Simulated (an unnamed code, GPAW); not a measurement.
# 1T-TaO2 bilayer, AA: work function by functional and basis

Wanted: work functions and dipole of 1T-TaO2 bilayer, AA.

Calculated with GPAW 26.7.0 and the unnamed code; unnamed-code plane waves; layer without images along its normal, relaxation of atoms and in-plane cell, with D3(BJ) dispersion, in the first sound run; inputs show where later runs differ.

Most raw output is cut from this account.

## (1) The structure

The cell holds 6 atoms: 4 O and 2 Ta. Its edges and angles: a = 3.184 Å, b = 3.184 Å, c = 25.805 Å, α = 90.0°, β = 90.0°, γ = 120.0°. Regions: layer 1: 1T-TaO2, 3 atoms (2 O and 1 Ta); layer 2: 1T-TaO2, 3 atoms (2 O and 1 Ta). Vacuum lies along c.

Structure file:

```cif
data_structure
_symmetry_space_group_name_H-M 'P 1'
_symmetry_Int_Tables_number 1
_cell_length_a 3.1845
_cell_length_b 3.1845
_cell_length_c 25.8051
_cell_angle_alpha 90.000
_cell_angle_beta 90.000
_cell_angle_gamma 120.000
_cell_volume 226.63
loop_
_atom_site_label
_atom_site_type_symbol
_atom_site_fract_x
_atom_site_fract_y
_atom_site_fract_z
_atom_site_occupancy
O1 O 0.66667 0.33333 0.34877 1
Ta2 Ta 0.00000 0.00000 0.39629 1
O3 O 0.33333 0.66667 0.44381 1
O4 O 0.66667 0.33333 0.55619 1
Ta5 Ta 0.00000 0.00000 0.60371 1
O6 O 0.33333 0.66667 0.65123 1
```

## (2) Relaxing the atoms

The atoms are relaxed first, since the surface dipole, and with it the work function, follows the positions of the outer layers.

The input, input.yaml:

```yaml
crystal:
  lattice:
    - [3.18449, 0.0, 0.0]
    - [-1.592245, 2.7578492381, 0.0]
    - [0.0, 0.0, 25.8051393132]
  atoms:
    - { symbol: O, position: [0.6666666667, 0.3333333333, 0.3487677354] }
    - { symbol: Ta, position: [0.0, 0.0, 0.396288689], spin: 1.0 }
    - { symbol: O, position: [0.3333333333, 0.6666666667, 0.4438096426] }
    - { symbol: O, position: [0.6666666667, 0.3333333333, 0.5561903574] }
    - { symbol: Ta, position: [0.0, 0.0, 0.603711311], spin: 1.0 }
    - { symbol: O, position: [0.3333333333, 0.6666666667, 0.6512322646] }
  periodic: [true, true, false]
magnetization:
  spin_polarized: true
kpoints:
  mp_grid: { grid: [12, 12, 1] }
hamiltonian:
  xc: pbe
  dispersion: d3bj
scf:
  occupations: { method: fermi_dirac, width: 0.05 }
relax:
  f_tol: 0.01
  max_steps: 90
  cell: {}
```

Command:

```bash
$ dft run input.yaml --threads 4 --pin off --max-ram 8192MiB --backend cpu --events-out ev --progress --plain --runs-dir out
```

It took 1.7 min on 4 threads of Arm Neoverse V1, shared host; peak memory 0.89 GiB; 6.6 min of CPU time.

The steps of the relaxation:

```tsv
step	energy less that of the first step (eV)	largest force component (eV/Å)	volume (Å³)
1	0.0000	2.7177	346.11
2	-1.3524	1.2199	318.01
3	-1.5193	0.2407	316.23
4	-1.5379	0.1181	313.54
5	-1.5408	0.0178	314.35
6	-1.5409	0.0022	314.52
7*	-1.5243	0.0030	314.52
8	-1.5250	0.0053	314.10
9	-1.5256	0.0024	313.61
10*	-1.5247	0.0025	313.61
```

Relaxation steps marked * repeat the geometry before them on a plane-wave basis chosen anew for their cell, so energy and pressure can jump there.

The run keeps the 12 symmetry operations that it works with, so distortions that break them were not tested.

```tsv
cell as run	before	after	change
a (Å)	3.184	3.031	-4.8 %
b (Å)	3.184	3.031	-4.8 %
```

The atoms that moved most (Å, along periodic axes as changes of fractional coordinates times the final cell, across vacuum about the mean position):

```tsv
atom	dx	dy	dz	length
O6	0.000	0.000	-0.378	0.378
O1	0.000	0.000	0.378	0.378
Ta2	0.000	0.000	0.276	0.276
Ta5	0.000	0.000	-0.276	0.276
O3	0.000	0.000	0.171	0.171
O4	0.000	0.000	-0.171	0.171
```

The relaxed structure:

```xyz
6
Lattice="3.0313 0.0000 0.0000 -1.5156 2.6251 0.0000 0.0000 0.0000 39.4103" Properties=species:S:1:pos:R:3
O     1.5156    0.8750    9.3779
Ta    0.0000    0.0000   10.5024
O     0.0000    1.7501   11.6232
O     1.5156    0.8750   14.1819
Ta    0.0000    0.0000   15.3028
O     0.0000    1.7501   16.4272
```

This step gave:

```yaml
free_energy: -22139.2039 eV
smearing_term_ts: 0.03881 eV
symmetry_operations: 12
```

The relaxation lowered the energy of the cell by 1.52 eV.

## (3) The slab's potential

The work function is the vacuum plateau of the electrostatic potential less the Fermi level; a dipole layer lets the two faces have plateaus of their own.

This step: GPAW, PAW setups; slab in vacuum (GPAW 26.7.0).

The cell differs from the one that the last finished run ended in (c 39.410 → 25.049 Å).

The input, run.py:

```python
import json
import numpy as np
from ase import Atoms
from gpaw import GPAW, PW

slab = Atoms(
    ['O', 'Ta', 'O', 'O', 'Ta', 'O'],
    positions=[
        [1.51563, 0.87505, 9.00000],
        [0.00000, -0.00000, 10.12444],
        [0.00000, 1.75009, 11.24529],
        [1.51563, 0.87505, 13.80397],
        [-0.00000, 0.00000, 14.92482],
        [0.00000, 1.75009, 16.04926]],
    cell=[[3.03125, 0.0, 0.0], [-1.51563, 2.62514, 0.0], [0.0, 0.0, 25.0493]],
    pbc=[True, True, False],
    magmoms=[0.0, 1.0, 0.0, 0.0, 1.0, 0.0])

slab.calc = GPAW(mode=PW(500), xc='PBE', kpts={'size': (12, 12, 1), 'gamma': True},
                 occupations={'name': 'fermi-dirac', 'width': 0.05}, nbands='160%',
                 convergence={'density': 1e-05}, maxiter=200,
                 poissonsolver={'dipolelayer': 'xy'},
                 symmetry={'tolerance': 1e-3}, txt='slab.txt')
result = {}
energy = slab.get_potential_energy()
fermi = slab.calc.get_fermi_level()
v = slab.calc.get_electrostatic_potential().mean((0, 1)) - fermi
n = slab.calc.get_pseudo_density().mean((0, 1))
L = slab.cell[2, 2]
z = np.arange(len(v)) * L / len(v)
low, high = slab.positions[:, 2].min(), slab.positions[:, 2].max()
below, above = np.interp([low - 6.8, high + 6.8], z, v)
slopes = [np.interp(x, z, np.gradient(v, z)) for x in (low - 6.8, high + 6.8)]
eps = np.array([[slab.calc.get_eigenvalues(k, s) for k in range(len(slab.calc.get_ibz_k_points()))]
                for s in range(slab.calc.get_number_of_spins())]) - fermi
top, bottom = eps[eps < 0].max(), eps[eps > 0].min()
dipole = slab.get_dipole_moment()[2]
print(f'energy {energy:.4f} eV, Fermi level {fermi:.4f} eV, dipole {dipole:.5f} e A')
print(f'potential 6.8 A off the faces, from the Fermi level: lower {below:.4f} eV, upper {above:.4f} eV')
print(f'slope of the potential there: lower {slopes[0]:.5f}, upper {slopes[1]:.5f} eV/A')
print(f'nearest levels on the mesh: {top:.4f} and {bottom:.4f} eV')
print('magnetic moment', round(slab.get_magnetic_moment(), 3))
result.update(energy=energy, fermi=fermi, dipole=dipole, below=below, above=above, slopes=slopes, edges=[top, bottom],
              z=z.tolist(), v=v.tolist(), n=n.tolist(), positions=slab.positions.tolist(),
              forces=slab.get_forces(apply_constraint=False).tolist(), moments=slab.get_magnetic_moments().tolist())
json.dump(result, open('result.json', 'w'))
```

Command:

```bash
$ OMP_NUM_THREADS=1 OPENBLAS_NUM_THREADS=1 python run.py
```

This step gave:

```yaml
dipole_along_the_normal: -7.71e-4 e·Å
levels_nearest_the_fermi_level_on_the_mesh: -0.01330, 0.03237 eV from the Fermi level
upper_work_function: 5.129 eV
lower_work_function: 5.112 eV
sum_of_the_site_moments: 0 μB
```

Electrostatic potential energy of an electron (without an applied field's), less the Fermi level, planar mean against z:

```tsv
z (Å)	electrostatic potential energy of an electron (without an applied field's), less the Fermi level, planar mean (eV)
0	5.12
1	5.11
2	5.11
3	5.11
4	5.11
5	5.11
6	5.11
7	5.09
8	4.44
9	-13.0
10	-26.6
11	-12.3
12	3.36
13	3.65
14	-12.7
15	-27.2
16	-13.2
17	4.33
18	5.10
19	5.12
20	5.13
21	5.13
22	5.13
23	5.13
24	5.13
```

The pseudo valence density, planar mean oscillates, so the rows of the table below give means over windows of 1 Å about each position, cut where the curve ends. Its maxima inside the range that stand out by 2 % of the span (Å: e/Å³): 9.1: 0.969, 10.2: 1.43, 11.1: 0.963, 13.9: 0.963, 14.8: 1.43, 16.0: 0.969. Its minima: 9.5: 0.771, 10.8: 0.773, 12.6: 0.0372, 14.3: 0.773, 15.6: 0.771.

Table of pseudo valence density, planar mean by z; means over each step:

```tsv
z (Å)	pseudo valence density, planar mean (e/Å³)
6	6.0e-5
7	0.00221
8	0.0974
9	0.785
10	1.15
11	0.875
12	0.227
13	0.200
14	0.854
15	1.16
16	0.807
17	0.115
18	0.00262
19	7.4e-5
```

Force by atom:

```tsv
atom	x (eV/Å)	y (eV/Å)	z (eV/Å)	size
O1	0.000	0.000	-0.138	0.138
Ta2	0.000	0.000	-0.105	0.105
O3	0.000	0.000	0.131	0.131
O4	0.000	0.000	-0.131	0.131
Ta5	0.000	0.000	0.105	0.105
O6	0.000	0.000	0.138	0.138
```

The potential is flat to 9.6e-4 eV/Å where it is read, so the vacuum is wide enough. The geometry is the other program's minimum (found with a dispersion term); here the largest force on a free atom is 0.14 eV/Å.

## (4) Self-consistent run: xc = "LDA"

The same geometry under LDA, to see how far the functional moves the levels against the vacuum.

run.py, as its differences from that of step 3:

```diff
@@ -18,3 +18,3 @@
 
-slab.calc = GPAW(mode=PW(500), xc='PBE', kpts={'size': (12, 12, 1), 'gamma': True},
+slab.calc = GPAW(mode=PW(500), xc='LDA', kpts={'size': (12, 12, 1), 'gamma': True},
                  occupations={'name': 'fermi-dirac', 'width': 0.05}, nbands='160%',
```

This step gave:

* dipole along the normal: -7.70e-4 e·Å
* levels nearest the Fermi level on the mesh: -0.01562, 0.03248 eV from the Fermi level
* upper work function: 5.553 eV
* lower work function: 5.536 eV

The electrostatic potential energy of an electron (without an applied field's), less the Fermi level, planar mean by z:

z (Å), electrostatic potential energy of an electron (without an applied field's), less the Fermi level, planar mean (eV) and a bar from the least value:
```
      0.0        5.5 ##############################
      0.5        5.5 ##############################
      1.0        5.5 ##############################
      1.5        5.5 ##############################
      2.0        5.5 ##############################
      2.5        5.5 ##############################
      3.0        5.5 ##############################
      3.5        5.5 ##############################
      4.0        5.5 ##############################
      4.5        5.5 ##############################
      5.0        5.5 ##############################
      5.5        5.5 ##############################
      6.0        5.5 ##############################
      6.5        5.5 ##############################
      7.0        5.5 ##############################
      7.5        5.4 ##############################
      8.0        4.9 #############################
      8.5        1.1 ##########################
      9.0      -12.6 #############
      9.5      -13.1 #############
     10.0      -26.1 #
     10.5      -19.7 #######
     11.0      -11.9 ##############
     11.5       -5.2 ####################
     12.0        3.8 ############################
     12.5        5.1 ##############################
     13.0        4.1 #############################
     13.5       -3.7 #####################
     14.0      -12.2 #############
     14.5      -18.2 ########
     15.0      -26.7 
     15.5      -14.0 ############
     16.0      -12.8 #############
     16.5        0.2 #########################
     17.0        4.8 #############################
     17.5        5.4 ##############################
     18.0        5.5 ##############################
     18.5        5.5 ##############################
     19.0        5.5 ##############################
     19.5        5.5 ##############################
     20.0        5.5 ##############################
     20.5        5.6 ##############################
     21.0        5.6 ##############################
     21.5        5.6 ##############################
     22.0        5.6 ##############################
     22.5        5.6 ##############################
     23.0        5.6 ##############################
     23.5        5.6 ##############################
     24.0        5.6 ##############################
     24.5        5.6 ##############################
```

The pseudo valence density, planar mean oscillates, so the rows of the table below give means over windows of 1 Å about each position, cut where the curve ends. Its maxima inside the range that stand out by 2 % of the span (Å: e/Å³): 9.1: 0.968, 10.2: 1.43, 11.1: 0.962, 13.9: 0.962, 14.8: 1.43, 16.0: 0.968. Its minima: 9.5: 0.772, 10.8: 0.774, 12.6: 0.0390, 14.3: 0.774, 15.6: 0.772.

Table of pseudo valence density, planar mean by z; means over each step:

```tsv
z (Å)	pseudo valence density, planar mean (e/Å³)
6	5.5e-5
7	0.00220
8	0.0978
9	0.784
10	1.15
11	0.875
12	0.227
13	0.200
14	0.853
15	1.17
16	0.806
17	0.116
18	0.00261
19	6.8e-5
```

Force by atom:

```tsv
atom	x (eV/Å)	y (eV/Å)	z (eV/Å)	size
O1	0.000	0.000	0.819	0.819
Ta2	0.000	0.000	-0.054	0.054
O3	0.000	0.000	-0.727	0.727
O4	0.000	0.000	0.727	0.727
Ta5	0.000	0.000	0.054	0.054
O6	0.000	0.000	-0.819	0.819
```

The upper face's work function is 5.553 eV, against 5.129 eV in the first plane-wave PBE run at this geometry.

## (5) OptPBE vdW: xc = "optPBE-vdW"

The same geometry under optPBE-vdW, to see how far the functional moves the levels against the vacuum (the van der Waals functionals take revPBE setups).

run.py, as its differences from that of step 4:

```diff
@@ -18,3 +18,3 @@
 
-slab.calc = GPAW(mode=PW(500), xc='LDA', kpts={'size': (12, 12, 1), 'gamma': True},
+slab.calc = GPAW(mode=PW(500), xc='optPBE-vdW', kpts={'size': (12, 12, 1), 'gamma': True},
                  occupations={'name': 'fermi-dirac', 'width': 0.05}, nbands='160%',
```

Numbers from this step:

| Item | Value |
| --- | --- |
| levels nearest the Fermi level on the mesh | -0.01169, 0.03363 eV from the Fermi level |
| upper work function | 5.374 eV |
| lower work function | 5.357 eV |

Table of electrostatic potential energy of an electron (without an applied field's), less the Fermi level, planar mean by z:

```tsv
z (Å)	electrostatic potential energy of an electron (without an applied field's), less the Fermi level, planar mean (eV)
0	5.37
1	5.36
2	5.36
3	5.36
4	5.36
5	5.35
6	5.35
7	5.33
8	4.64
9	-12.9
10	-26.6
11	-12.2
12	3.53
13	3.83
14	-12.6
15	-27.2
16	-13.1
17	4.52
18	5.34
19	5.37
20	5.37
21	5.37
22	5.37
23	5.37
24	5.37
```

The upper face's work function is 5.374 eV, against 5.129 eV in the first plane-wave PBE run at this geometry.

## (6) Self-consistent run: xc = "vdW-DF2"

The same geometry under vdW-DF2, to see how far the functional moves the levels against the vacuum (the van der Waals functionals take revPBE setups).

run.py, as its differences from that of step 5:

```diff
@@ -18,3 +18,3 @@
 
-slab.calc = GPAW(mode=PW(500), xc='optPBE-vdW', kpts={'size': (12, 12, 1), 'gamma': True},
+slab.calc = GPAW(mode=PW(500), xc='vdW-DF2', kpts={'size': (12, 12, 1), 'gamma': True},
                  occupations={'name': 'fermi-dirac', 'width': 0.05}, nbands='160%',
```

Numbers from this step:

```yaml
levels_nearest_the_fermi_level_on_the_mesh: -0.004731, 0.03207 eV from the Fermi level
upper_work_function: 5.533 eV
lower_work_function: 5.516 eV
```

The upper face's work function is 5.533 eV, against 5.129 eV in the first plane-wave PBE run at this geometry.

## (7) Real-space grid: mode = "fd"

A real-space grid is a second complete basis, so it checks the plane-wave result.

run.py, as its differences from that of step 6:

```diff
@@ -3,3 +3,3 @@
 from ase import Atoms
-from gpaw import GPAW, PW
+from gpaw import GPAW
 
@@ -18,3 +18,3 @@
 
-slab.calc = GPAW(mode=PW(500), xc='vdW-DF2', kpts={'size': (12, 12, 1), 'gamma': True},
+slab.calc = GPAW(mode='fd', h=0.18, xc='PBE', kpts={'size': (12, 12, 1), 'gamma': True},
                  occupations={'name': 'fermi-dirac', 'width': 0.05}, nbands='160%',
```

Numbers from this step:

```yaml
dipole_along_the_normal: -7.47e-4 e·Å
levels_nearest_the_fermi_level_on_the_mesh: -0.01240, 0.03176 eV from the Fermi level
upper_work_function: 5.128 eV
lower_work_function: 5.111 eV
```

The upper face's work function is 5.128 eV, against 5.129 eV in the first plane-wave PBE run at this geometry.

## (8) Atomic orbitals: mode = "lcao"

Atom-centred orbitals end a few angstrom from the surface, which tests how much the density's tail matters.

run.py, as its differences from that of step 7:

```diff
@@ -18,4 +18,4 @@
 
-slab.calc = GPAW(mode='fd', h=0.18, xc='PBE', kpts={'size': (12, 12, 1), 'gamma': True},
-                 occupations={'name': 'fermi-dirac', 'width': 0.05}, nbands='160%',
+slab.calc = GPAW(mode='lcao', basis='dzp', h=0.18, xc='PBE', kpts={'size': (12, 12, 1), 'gamma': True},
+                 occupations={'name': 'fermi-dirac', 'width': 0.05}, nbands='120%',
                  convergence={'density': 1e-05}, maxiter=200,
```

This step gave:

```
dipole along the normal                    : -7.48e-4 e·Å
levels nearest the Fermi level on the mesh : -0.01973, 0.003837 eV from the Fermi level
upper work function                        : 5.417 eV
lower work function                        : 5.401 eV
```

Table of electrostatic potential energy of an electron (without an applied field's), less the Fermi level, planar mean by z:

```tsv
z (Å)	electrostatic potential energy of an electron (without an applied field's), less the Fermi level, planar mean (eV)
0	5.41
1	5.40
2	5.40
3	5.40
4	5.40
5	5.40
6	5.40
7	5.38
8	4.74
9	-12.8
10	-26.9
11	-12.3
12	3.60
13	3.88
14	-12.7
15	-27.5
16	-13.3
17	4.63
18	5.39
19	5.41
20	5.42
21	5.42
22	5.42
23	5.42
24	5.42
```

The upper face's work function is 5.417 eV, against 5.129 eV in the first plane-wave PBE run at this geometry.

## (9) Result by level

The runs compared:

```tsv
no.	run	upper work function (eV)	lower work function (eV)
1	pw	5.129	5.112
2	LDA	5.553	5.536
3	optPBE vdW	5.374	5.357
4	vdW DF2	5.533	5.516
5	fd	5.128	5.111
6	lcao	5.417	5.401
```

## (10) A second plane-wave code

A second program with its own datasets checks the number independently.

This step: unnamed-code plane waves; slab in vacuum with a dipole correction (unnamed code).

The input, input.yaml:

```yaml
crystal:
  lattice:
    - [3.0312508884, 0.0, 0.0]
    - [-1.5156254442, 2.6251402746, 0.0]
    - [0.0, 0.0, 39.4102786266]
  atoms:
    - { symbol: O, position: [0.6666666667, 0.3333333333, 0.2379567461] }
    - { symbol: Ta, position: [0.0, 0.0, 0.2664883081], spin: 1.0 }
    - { symbol: O, position: [0.3333333333, 0.6666666667, 0.2949288935] }
    - { symbol: O, position: [0.6666666667, 0.3333333333, 0.3598530622] }
    - { symbol: Ta, position: [0.0, 0.0, 0.3882936476], spin: 1.0 }
    - { symbol: O, position: [0.3333333333, 0.6666666667, 0.4168252096] }
magnetization:
  spin_polarized: true
kpoints:
  mp_grid: { grid: [12, 12, 1] }
hamiltonian:
  xc: pbe
scf:
  occupations: { method: fermi_dirac, width: 0.05 }
efield:
  axis: 3
  dipole_correction: true
  ramp_width: 0.05
output:
  forces: true
  write_potential: true
  write_density: true
  volumetric_format: npy
```

Command:

```bash
$ dft run input.yaml --threads 4 --pin off --max-ram 8192MiB --backend cpu --events-out ev --progress --plain --runs-dir out
```

The job ended after 17 s (4 threads; peak memory 0.79 GiB; 68 s of CPU time).

This step gave:

```
free energy             : -22138.1413 eV
symmetry operations     : 6
upper work function     : 5.091 eV
lower work function     : 5.091 eV
dipole along the normal : -1.85e-5 e·Å
dipole field            : -1.07e-5 V/Å
vacuum level above      : 4.210 eV
vacuum level below      : 4.210 eV
```

[end of part 1 of 2]

[Logs are printed without paths, hosts, clocks, repeated set-up lines and the standing remarks that a program may print on its own settings, such as how far it seeks lower states.]

[Hosts, paths, dates, database ids (printed as entryN), source tags and the programs' standing remarks are cut or masked in the printed files.]
